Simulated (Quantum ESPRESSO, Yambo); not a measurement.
# Quasiparticle gap of GeSe (puckered monolayer (GeS type)) in Yambo, part 3 of 3

How does a plane-wave GW calculation on GeSe (puckered monolayer (GeS type)) run from the first input to the gap?

Quantum ESPRESSO 7.5 and Yambo 5.3.0; PBE and many-body steps on it, plane waves. Known limits of the many-body steps: not at the basis limit; no spin-orbit coupling.

So far. Step 3 (Bands along the symmetry lines): The gap is 1.208 eV, as in the run before at this level. Step 4 (Empty states on the mesh, 6×6×1 mesh, 113 bands): On this mesh the gap is 1.587 eV. The earlier step found 1.208 eV, so this mesh misses an edge.

### 6. Screening and self-energy, 6×6×1 mesh, 113 bands, screening to 88.4 eV

G0W0 replaces the xc potential by the self-energy, built once from these orbitals. Only a window of levels is corrected, while the sums run over the empty bands that the input names.

This step: G0W0 on PBE, plane waves, norm-conserving pseudopotentials.

gw1.in

```
HF_and_locXC
gw0
dyson
ppa
em1d
rim_cut
rim_w
RandQpts= 3000000
RandGvec= 100 RL
CUTGeo= "slab z"
RandGvecW= 9 RL
EXXRLvcs= 116 Ry
VXCRLvcs= 464 Ry
Chimod= "HARTREE"
% BndsRnXp
 1 | 113 |
%
NGsBlkXp= 6.5 Ry
% LongDrXp
 1 | 1 | 0 |
%
% GbndRnge
 1 | 113 |
%
DysSolver= "n"
ExtendOut
PPAPntXp= 27.21138 eV
% QPkrange
 9 | 9 | 45 | 48 |
 3 | 3 | 45 | 48 |
 1 | 1 | 45 | 48 |
%
```

The run is started by

```sh
OMP_NUM_THREADS=2 mpirun -n 4 yambo -F gw1.in -J gw1 -C gw1 > gw1.log
```

The log of the run:

```text
 Yambo, version 5.3.0

 [02] CORE Variables Setup
 =========================

  [... cell, symmetries and grids as in the set-up ...]

  [02.05] Energies & Occupations
  ==============================

  [X] === General ===
  [X] Electronic Temperature                        :  0.000000  0.000000 [eV K]
  [X] Bosonic    Temperature                        :  0.000000  0.000000 [eV K]
  [X] Finite Temperature mode                       : no
  [X] El. density                                   :  0.38742E+24 [cm-3]
  [X] Fermi Level                                   :  0.984568 [eV]

  [X] === Gaps and Widths ===
  [X] Conduction Band Min                           :  1.587301 [eV]
  [X] Valence Band Max                              :  0.000000 [eV]
  [X] Filled Bands                                  :   46
  [X] Empty Bands                                   :   47  113
  [X] Direct Gap                                    :  1.590704 [eV]
  [X] Direct Gap localized at k                     :   9
  [X] Indirect Gap                                  :  1.587301 [eV]
  [X] Indirect Gap between kpts                     :   9   3
  [X] Last valence band width                       :  1.655787 [eV]
  [X] 1st conduction band width                     :  1.753922 [eV]

 [03] Transferred momenta grid and indexing
 ==========================================

 IBZ Q-points                                      :  16
 BZ  Q-points                                      :   36

 K/Q-points units:
 rlu = crystal or reduced units; cc = cartesian coordinates; iku = interal k-units

 Q [ 1]         [rlu]:  0.000000  0.000000  0.000000
 Q [ 2]         [rlu]:  0.000000  0.166667  0.000000
 Q [ 3]         [rlu]:  0.000000  0.333333  0.000000
 Q [ 4]         [rlu]:  0.000000 -0.500000  0.000000
 Q [ 5]         [rlu]:  0.166667  0.000000  0.000000
 Q [ 6]         [rlu]:  0.166667  0.166667  0.000000
 Q [ 7]         [rlu]:  0.166667  0.333333  0.000000
 Q [ 8]         [rlu]:  0.166667 -0.500000  0.000000
 Q [ 9]         [rlu]:  0.333333  0.000000  0.000000
 Q [10]         [rlu]:  0.333333  0.166667  0.000000
     [... 4 further rows ...]
 Q [15]         [rlu]: -0.500000  0.333333  0.000000
 Q [16]         [rlu]: -0.500000 -0.500000  0.000000

 [04] Coloumb potential Random Integration (RIM)
 ===============================================

 Performing RIM of v_slab

  [04.01] RIM initialization
  ==========================

  * Diagonal components only detected *

  8 x (sBL volume)        :  0.034397 [a.u.]
  sBZ random points       :  3000000
  Points outside the sBZ  :  24001885
  RL volume               :  0.154786 [a.u.]
  Integrated volume       :  0.154774 [a.u.]

  [04.02] RIM integrals
  =====================

  Gamma point sphere radius             :  0.033949 [a.u.]
  Points outside the sphere             :  2398696
  [Int_sBZ(q=0) 1/q^2]*(Vol_sBZ)^(-1/3) =:  7.283720
                                 should be <:  7.795600

  Summary of Coulomb integrals for non-metallic bands |Q|[au] RIM/Bare

  Q [1] 0.100000E-4 0.934337 * Q [5] 0.129953 0.881828
  Q [2] 0.139313 0.927438 * Q [6] 0.190514 0.982860
  Q [9] 0.259905 0.997356 * Q [3] 0.278626 1.011289
  Q [10] 0.294888 1.007921 * Q [7] 0.307441 1.013883
  Q [11] 0.381029 1.013748 * Q [13] 0.389858 1.010007
  Q [14] 0.414002 1.010756 * Q [4] 0.417938 1.015008
  Q [8] 0.437676 1.014197 * Q [15] 0.479188 1.010599
  Q [12] 0.492162 1.011863 * Q [16] 0.571543 1.008974
  Non-periodic chartesian directions : none
  Optical renormalization            :  26.45617 [au]
  Polarizability dimension           : length

 [05] Coloumb potential CutOffslab
 =================================

 Cut directionsZ
 Slab Cutoff:Z
 Symmetry test passed : yes

 [06] Dipoles
 ============

  [06.01] Setup: observables and procedures
  =========================================

  [WARNING] [x,Vnl] slows the Dipoles computation. To neglect it rename the ns.kb_pp file

 [07] Dynamic Dielectric Matrix (PPA)
 ====================================

 [WR./gw1//ndb.pp]---------------------------------------------------------------
  Brillouin Zone Q/K grids (IBZ/BZ)                :   16   36   16   36
  RL vectors                                       :   39213 [WF]
  Coulomb cutoff potential                         : slab z
  Electronic Temperature                           :  0.000000 [K]
  Bosonic    Temperature                           :  0.000000 [K]
  PPA    diel. fun.  energies                      : Perdew, Burke & Ernzerhof(X)+Perdew, Burke & Ernzerhof(C)
  wavefunctions                                    : Perdew, Burke & Ernzerhof(X)+Perdew, Burke & Ernzerhof(C)
  Global Gauge                                     : length
  X matrix size                                    :   391
  X band range                                     :    1  113
  X e/h energy range                               : -1.000000 -1.000000 [eV]
  X Time ordering                                  : R
  X Hxc Kernel                                     : HARTREE
  X Drude frequency                                :  0.000000  0.000000
  X poles                                          :  100.0000 [o/o]
  RL vectors in the sum                            :   39213
  [r,Vnl] included                                 : yes
  Field direction                                  :  0.707107E-5  0.707107E-5   0.00000
  BZ energy Double Grid                            : no
  BZ energy DbGd points                            : 0
  BZ Q point size factor                           : -1.000000
  X Optical Averaged directions                    : none

 [08] Local Exchange-Correlation + Non-Local Fock
 ================================================

 [VXC] Plane waves :  270529
 [EXS] Plane waves :   33761

 QP @ state[ 1 ] K range:  1  1
 QP @ state[ 1 ] b range:   45   48
 QP @ state[ 2 ] K range:  3  3
 QP @ state[ 2 ] b range:   45   48
 QP @ state[ 3 ] K range:   9   9
 QP @ state[ 3 ] b range:   45   48

 [xc] Functional : Perdew, Burke & Ernzerhof(X)+Perdew, Burke & Ernzerhof(C)
 [xc] LIBXC used to calculate xc functional
  PP Number of Atomic Species                      :  2
  NLCC RL compoments                               :  270529
  PP Number of Atomic Species                      :  2
  NLCC RL compoments                               :  270529

 [xc] E_xc :  -96.58788 [Ha]
      E_xc :  -193.1758 [Ry]

  Local XC kind (lXC) : Perdew, Burke & Ernzerhof(X)+Perdew, Burke & Ernzerhof(C)
  Non-Local XC kind (nlXC) : Hartree-Fock

  Corrections @ K [1] :  [eV]
 <45|nlXC|45> = -15.35276 -0.13529E-17 <45|lXC|45> = -12.88702 -0.25961E-26
 <46|nlXC|46> = -15.85179 -0.54230E-17 <46|lXC|46> = -13.79509 -0.47204E-16
 <47|nlXC|47> = -5.800619 -0.10396E-17 <47|lXC|47> = -9.329678 -0.27361E-26
 <48|nlXC|48> = -6.355752 -0.13409E-17 <48|lXC|48> = -10.39113  0.97409E-29

  Corrections @ K [3] :  [eV]
 <45|nlXC|45> = -14.75371 -0.84627E-19 <45|lXC|45> = -12.90874 -0.47204E-16
 <46|nlXC|46> = -14.84364 -0.73496E-17 <46|lXC|46> = -13.47679  0.10086E-26
 <47|nlXC|47> = -7.884910 -0.54410E-17 <47|lXC|47> = -11.41221  0.12539E-16
 <48|nlXC|48> = -6.303706  0.16107E-18 <48|lXC|48> = -10.02515 -0.94408E-16

  Corrections @ K [9] :  [eV]
 <45|nlXC|45> = -14.48177  0.20829E-17 <45|lXC|45> = -12.86401 -0.47204E-16
 <46|nlXC|46> = -14.94097  0.14171E-16 <46|lXC|46> = -14.04068  0.47204E-16
 <47|nlXC|47> = -8.485354 -0.18477E-17 <47|lXC|47> = -11.75494 -0.11801E-15
 <48|nlXC|48> = -5.871875  0.32114E-18 <48|lXC|48> = -9.524057  0.46438E-27

 [09] Dyson equation: Newton solver
 ==================================

  [09.01] RIM-W interpolation
  ===========================

  [WARNING] RIM-W works only for 2D semiconductors with slab cutoff
  Found compatible q grid: 2D
  q_min[ 1 ]:  0.166667  0.000000  0.000000 [rlu]
   0.166667  0.000000  0.000000 [iku]
  q_min[ 2 ]:  0.000000  0.166667  0.000000 [rlu]
   0.000000  0.166667  0.000000 [iku]
  G-vectors :   9
  G-vectors loaded:   95
  Number of interpolated frequencies:  2

  Evaluating coefficients q = 0
  Evaluating coefficients q = 0

  [09.02] RIM-W integrals
  =======================

  8 x (sBL volume)        :  0.034397 [a.u.]
  sBZ random points       :  3000000
  Points outside the sBZ  :  24001885
  RL volume               :  0.154786 [a.u.]
  Integrated volume       :  0.154774 [a.u.]

  [09.03] RIM integrals
  =====================

  Comparison between head Wc = W - v averages: < Wc > [au] RIM-W/RIM

   < -Wc [Q = 1] > 0.344119E-1 0.532845E-4 * < -Wc [Q = 2] > 0.006703 0.006603
   < -Wc [Q = 3] > 0.001394 0.001371 * < -Wc [Q = 4] > 0.494472E-3 0.489174E-3
   < -Wc [Q = 5] > 0.007365 0.007305 * < -Wc [Q = 6] > 0.003382 0.003242
   < -Wc [Q = 7] > 0.001067 0.001047 * < -Wc [Q = 8] > 0.432058E-3 0.427835E-3
   < -Wc [Q = 9] > 0.001622 0.001601 * < -Wc [Q = 10] > 0.001172 0.001151
   < -Wc [Q = 11] > 0.594191E-3 0.583083E-3 * < -Wc [Q = 12] > 0.304048E-3 0.300961E-3
   < -Wc [Q = 13] > 0.586255E-3 0.580818E-3 * < -Wc [Q = 14] > 0.495456E-3 0.490973E-3
   < -Wc [Q = 15] > 0.325356E-3 0.322067E-3 * < -Wc [Q = 16] > 0.195018E-3 0.192611E-3

  Comparison between head Wc = W - v averages: < Wc > [au] RIM-W/RIM

   < -Wc [G = 1,G`=0] > 0.344119E-1 0.532845E-4 * < -Wc [G = 2,G`=0] >-0.001054 0.000000
   < -Wc [G = 3,G`=0] >-0.001054 0.000000 * < -Wc [G = 4,G`=0] >-0.178608E-4  0.00000
   < -Wc [G = 5,G`=0] >-0.178608E-4  0.00000 * < -Wc [G = 6,G`=0] > 0.100939E-3  0.00000
   < -Wc [G = 7,G`=0] > 0.100939E-3  0.00000 * < -Wc [G = 8,G`=0] > 0.23557E-09  0.0000
   < -Wc [G = 9,G`=0] > 0.105989E-8  0.00000

 [10] G0W0 (W PPA)
 =================

 [  GW  ] Bands range     :    1  113
 [GW/PPA] G damping       :  0.100000 [eV]

 QP @ state[ 1 ] K range:  1  1
 QP @ state[ 1 ] b range:   45   48
 QP @ state[ 2 ] K range:  3  3
 QP @ state[ 2 ] b range:   45   48
 QP @ state[ 3 ] K range:   9   9
 QP @ state[ 3 ] b range:   45   48

  Sc/G bands                                       :    1  113
  Sc/G damping                                     :  0.100000 ev
  Sc bands terminator                              : no
  Sx RL components                                 :   33761

  QP @ state[ 1 ] K range                          :  1  1
  QP @ state[ 1 ] b range                          :   45   48
  QP @ state[ 2 ] K range                          :  3  3
  QP @ state[ 2 ] b range                          :   45   48
  QP @ state[ 3 ] K range                          :   9   9
  QP @ state[ 3 ] b range                          :   45   48
  GF energies kind                                 : Perdew, Burke & Ernzerhof(X)+Perdew, Burke & Ernzerhof(C)
  GF WF`s kind                                     : Perdew, Burke & Ernzerhof(X)+Perdew, Burke & Ernzerhof(C)
  Xs energies kind                                 : Perdew, Burke & Ernzerhof(X)+Perdew, Burke & Ernzerhof(C)
  Xs WF`s kind                                     : Perdew, Burke & Ernzerhof(X)+Perdew, Burke & Ernzerhof(C)

 [14] Game Over & Game summary
```

This step gave:

- G0W0 gap on the points computed: 2.252 eV
- starting gap on the mesh: 1.587 eV
- k of the valence top: 0.3333, 0, 0
- k of the conduction bottom: 0.3333, 0, 0
- least direct G0W0 gap on the computed points: 2.252 eV
- Z at the valence top: 0.7363
- Z at the conduction bottom: 0.7420

The gap on the mesh goes from 1.59 eV to 2.25 eV, a correction of +0.66 eV. The start differs from the 1.21 eV found before because the two sample other k points.

Limits: finite bands, cutoff and mesh; no spin-orbit coupling. v1 is the top filled band, c1 the lowest empty one. Levels before and after the correction, in eV, zero at the valence-band top of each column:

```csv
,conduction bottom,valence top
Kohn-Sham,1.59,0.00
G0W0,2.25,0.00
```

```csv
,level,energy (eV)
Kohn-Sham,(0.333 0 0) v2,-1.082
Kohn-Sham,(0.333 0 0) v1,0.000
Kohn-Sham,(0.333 0 0) c1,1.591
Kohn-Sham,(0.333 0 0) c2,2.225
G0W0,(0.333 0 0) v2,-1.303
G0W0,(0.333 0 0) v1,0.000
G0W0,(0.333 0 0) c1,2.252
G0W0,(0.333 0 0) c2,2.831
```

### 7. Where the time went

Times are wall times on the hardware named with each run, good to a factor of about two.

```csv
step,time,memory (GiB)
ground state,2.1 min,3.4
bands along the symmetry lines,32 s,2.6
empty states on the mesh,60 s,2.0
```

### 8. Results

| Property | Result |
| --- | --- |
| PBE gap | 1.21 eV, direct |
| G0W0 gap on the mesh | 2.25 eV |
| G0W0 gap over the zone (rigid shift) | 1.87 eV |
| GW settings | 6×6×1 mesh, 113 bands, screening to 88.4 eV, Godby-Needs plasmon pole |
| known limits | not at the basis limit; no spin-orbit coupling |

In words: G0W0 moves the gap on the mesh from 1.59 eV to 2.25 eV (+0.66 eV), with Z of 0.74 and 0.74 at the edges. The mesh misses the band edges by 0.38 eV in all; a rigid shift gives 1.87 eV for the zone. Only 3 of the mesh's irreducible points were corrected, so a valley elsewhere could overtake. The dearest step here is «screening and self-energy». Bands and cutoff are finite, so the gap is not at the basis limit. The miss can reach some tenths of an eV and take either sign; the mesh is an error of its own. In the G0W0 run levels were corrected at 3 k points alone, so a gap called «on the mesh» is the least over those, and an edge elsewhere would be missed. A denser mesh or path gives a starting gap of 1.21 eV: the GW mesh misses a band edge, so its gaps are not the fundamental one. The many-body steps are scalar-relativistic: spin-orbit coupling is not in them.

[Paths, hosts, dates, memory and timing lines, banners, echoed tables and standing remarks are left out of the program output.]

[Logs are printed without paths, hosts, clocks, repeated set-up lines and the standing remarks that a program may print on its own settings, such as how far it seeks lower states.]

[Runs of the session that timed out or met a known fault of the program may be left out.]

[Hosts, paths, dates, database ids (printed as entryN), source tags and the programs' standing remarks are cut or masked in the printed files.]
